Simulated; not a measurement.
# Scatterers in a linear Co chain, part 2 of 2

Aim: how strongly do single defects scatter electrons in this chain?

DFT PBE, plane waves, PAW; relaxation of a chain's period (the session's first sound run).

So far, conductance of the junction (G₀): step 4 (the open system, 14 atoms, defect abrupt collinear domain wall) 0.990; step 6 (the open system, 14 atoms, defect one atom moved sideways, not relaxed) 1.39.

In doubt: warnings of the run leave room for a lower electronic state, so energies may not be the lowest and differences between runs may mislead.

**8. Relaxation of the scattering region**

This step: DFT PBE, plane waves, PAW; relaxation of a junction in a chain, ends held.

System of this step: linear Co chain, C set into the chain. The cell holds 15 atoms: 14 Co and 1 C. Its edges and angles: a = 7.500 Å, b = 7.500 Å, c = 32.629 Å, α = 90.0°, β = 90.0°, γ = 90.0°. Regions: held atoms, 7 atoms (7 Co); free atoms, 8 atoms (7 Co and 1 C). Vacuum lies along a and b. The structure's axis is c.

8 atoms at the defect are free to relax, while 7 stay where the perfect chain has them, so that the ends still repeat as a lead.

input.yaml reads:

```yaml
crystal:
  lattice:
    - [7.5, 0.0, 0.0]
    - [0.0, 7.5, 0.0]
    - [0.0, 0.0, 32.629268344]
  atoms:
    - { symbol: Co, position: [0.5, 0.5, 0.0], spin: 2.06 }
    - { symbol: Co, position: [0.5, 0.5, 0.068157188], spin: 2.06 }
    - { symbol: Co, position: [0.5, 0.5, 0.136314375], spin: 2.06 }
    - { symbol: Co, position: [0.5, 0.5, 0.204471563], spin: 2.06 }
    - { symbol: Co, position: [0.5, 0.5, 0.272628751], spin: 2.06 }
    - { symbol: Co, position: [0.5, 0.5, 0.340785939], spin: 2.06 }
    - { symbol: Co, position: [0.5, 0.5, 0.408943126], spin: 2.06 }
    - { symbol: Co, position: [0.5, 0.5, 0.477100314], spin: 2.06 }
    - { symbol: Co, position: [0.5, 0.5, 0.591056874], spin: 2.06 }
    - { symbol: Co, position: [0.5, 0.5, 0.659214061], spin: 2.06 }
    - { symbol: Co, position: [0.5, 0.5, 0.727371249], spin: 2.06 }
    - { symbol: Co, position: [0.5, 0.5, 0.795528437], spin: 2.06 }
    - { symbol: Co, position: [0.5, 0.5, 0.863685625], spin: 2.06 }
    - { symbol: Co, position: [0.5, 0.5, 0.931842812], spin: 2.06 }
    - { symbol: C, position: [0.5, 0.5, 0.535912543] }
magnetization:
  spin_polarized: true
kpoints:
  mp_grid: { grid: [1, 1, 2] }
scf:
  occupations: { method: fermi_dirac, width: 0.05 }
hamiltonian:
  xc: pbe
relax:
  constraints: [{ sites: [0, 1, 2, 3, 11, 12, 13] }]
  f_tol: 0.03
  max_steps: 40
```

Started as:

```
$ dft run input.yaml --threads 4 --pin off --max-ram 8192MiB --backend cpu --events-out ev --progress --plain --runs-dir out
```

Elapsed: 3.4 min, on 4 threads of Arm Neoverse V1, shared host; peak memory 4.4 GiB; 13 min of CPU time.

Relaxation path:

```tsv
step	energy less that of the first step (eV)	largest force component (eV/Å)
1	0.0000	2.1601
2	-0.1918	1.9342
3	-0.5068	0.2487
4	-0.5093	0.3110
5	-0.5136	0.0317
6	-0.5137	0.0048
```

The run keeps the 8 symmetry operations that it works with, so distortions that break them were not tested.

The atoms that moved most (Å):

```tsv
atom	dx	dy	dz	length
Co8	0.000	0.000	0.199	0.199
Co9	0.000	0.000	-0.176	0.176
Co6	0.000	0.000	0.052	0.052
C15	0.000	0.000	-0.048	0.048
Co10	0.000	0.000	0.042	0.042
Co11	0.000	0.000	-0.033	0.033
Co5	0.000	0.000	0.030	0.030
Co7	0.000	0.000	-0.018	0.018
```

The relaxed structure:

```cif
data_structure
_symmetry_space_group_name_H-M 'P 1'
_symmetry_Int_Tables_number 1
_cell_length_a 7.5000
_cell_length_b 7.5000
_cell_length_c 32.6293
_cell_angle_alpha 90.000
_cell_angle_beta 90.000
_cell_angle_gamma 90.000
_cell_volume 1835.40
loop_
_atom_site_label
_atom_site_type_symbol
_atom_site_fract_x
_atom_site_fract_y
_atom_site_fract_z
_atom_site_occupancy
Co1 Co 0.50000 0.50000 0.00000 1
Co2 Co 0.50000 0.50000 0.06816 1
Co3 Co 0.50000 0.50000 0.13631 1
Co4 Co 0.50000 0.50000 0.20447 1
Co5 Co 0.50000 0.50000 0.27356 1
Co6 Co 0.50000 0.50000 0.34238 1
Co7 Co 0.50000 0.50000 0.40839 1
Co8 Co 0.50000 0.50000 0.48320 1
Co9 Co 0.50000 0.50000 0.58568 1
Co10 Co 0.50000 0.50000 0.66049 1
Co11 Co 0.50000 0.50000 0.72637 1
Co12 Co 0.50000 0.50000 0.79553 1
Co13 Co 0.50000 0.50000 0.86369 1
Co14 Co 0.50000 0.50000 0.93184 1
C15 C 0.50000 0.50000 0.53443 1
```

This step gave:

| Item | Value |
| --- | --- |
| energy at zero smearing | -71971.7837 eV |
| total moment | 29.06 μB |
| absolute moment | 30.24 μB |

Site moment by atom:

```tsv
atom	site moment (μB)
Co1	2.06
Co2	2.06
Co3	2.08
Co4	2.07
Co5	2.06
Co6	2.08
Co7	2.02
Co8	1.07
Co9	1.07
Co10	2.02
Co11	2.07
Co12	2.05
Co13	2.07
Co14	2.08
C15	-0.16
```

The largest force component on a free atom ends at 0.005 eV/Å, under the limit of 0.03. C ends nearest to Co at 1.67 Å and Co at 1.67 Å; its sphere holds -0.16 μB.

**9. Transmission, 15 atoms, defect C set into the chain**

This step: DFT PBE, plane waves, PAW; transmission of a junction in a chain.

input.yaml reads:

```yaml
crystal:
  lattice:
    - [7.5, 0.0, 0.0]
    - [0.0, 7.5, 0.0]
    - [0.0, 0.0, 32.629268344]
  atoms:
    - { symbol: Co, position: [0.5, 0.5, 0.0], spin: 2.06 }
    - { symbol: Co, position: [0.5, 0.5, 0.068157188], spin: 2.06 }
    - { symbol: Co, position: [0.5, 0.5, 0.136314375], spin: 2.06 }
    - { symbol: Co, position: [0.5, 0.5, 0.204471563], spin: 2.06 }
    - { symbol: Co, position: [0.5, 0.5, 0.2735566123], spin: 2.06 }
    - { symbol: Co, position: [0.5, 0.5, 0.3423847024], spin: 2.08 }
    - { symbol: Co, position: [0.5, 0.5, 0.4083896578], spin: 2.02 }
    - { symbol: Co, position: [0.5, 0.5, 0.4831987333], spin: 1.07 }
    - { symbol: Co, position: [0.5, 0.5, 0.5856762224], spin: 1.07 }
    - { symbol: Co, position: [0.5, 0.5, 0.6604887419], spin: 2.02 }
    - { symbol: Co, position: [0.5, 0.5, 0.7263697204], spin: 2.07 }
    - { symbol: Co, position: [0.5, 0.5, 0.795528437], spin: 2.06 }
    - { symbol: Co, position: [0.5, 0.5, 0.863685625], spin: 2.06 }
    - { symbol: Co, position: [0.5, 0.5, 0.931842812], spin: 2.06 }
    - { symbol: C, position: [0.5, 0.5, 0.534434758], spin: -0.16 }
magnetization:
  spin_polarized: true
kpoints:
  mp_grid: { grid: [1, 1, 4] }
scf:
  occupations: { method: fermi_dirac, width: 0.05 }
hamiltonian:
  xc: pbe
output:
  transmission:
    e_range: [-2, 2]
    de: 0.035
    kmesh: [1, 1]
    reduced_basis: true
    leads: [[13, 0]]
  dos: { projected: true, e_range: [-4, 3] }
  write_potential: true
  write_density: true
  volumetric_format: npy
```

It took 55 min on 4 threads; peak memory 5.7 GiB.

The run was cut off at its time limit.

**10. Results**

```yaml
conductance_of_the_perfect_wire: 2.50 G₀
conductance_abrupt_collinear_domain_wall: 0.990 G₀
thermopower_abrupt_collinear_domain_wall: 0.0115 μV/K
conductance_one_atom_moved_sideways_not_relaxed: 1.39 G₀
thermopower_one_atom_moved_sideways_not_relaxed: -3.23 μV/K
spin_polarisation_of_t_at_the_fermi_level_one_atom_moved_sideways_not_relaxed: -31.8 %
```

In words: The lowest conductance comes with abrupt collinear domain wall (0.990 G₀) and the highest with one atom moved sideways, not relaxed (1.39 G₀). With abrupt collinear domain wall, 39 % of the conductance of that run's own lead (2.51 G₀) is left. With one atom moved sideways, not relaxed, 56 % of the conductance of that run's own lead (2.50 G₀) is left. The transmission with C set into the chain was not obtained (timeout). Transport is coherent and elastic here: the atoms are frozen, so scattering by vibrations plays no part. No search over magnetic orders was made; another may lie lower. In 1 run the program finds the step of the lead's Hamiltonian too large, so longer leads may change the transmission. The program warns that another magnetic order came up in at least one run, so relaxation and transmission may not share one magnetic state, and it may not be the lowest. For the perfect chain only parallel moments were started; its antiparallel and spiral orders were not tested. The lead's cell of one atom keeps the chain straight and evenly spaced; a zigzag or dimerised form may lie lower.

[Logs are printed without paths, hosts, clocks, repeated set-up lines and the standing remarks that a program may print on its own settings, such as how far it seeks lower states.]

[Hosts, paths, dates, database ids (printed as entryN), source tags and the programs' standing remarks are cut or masked in the printed files.]
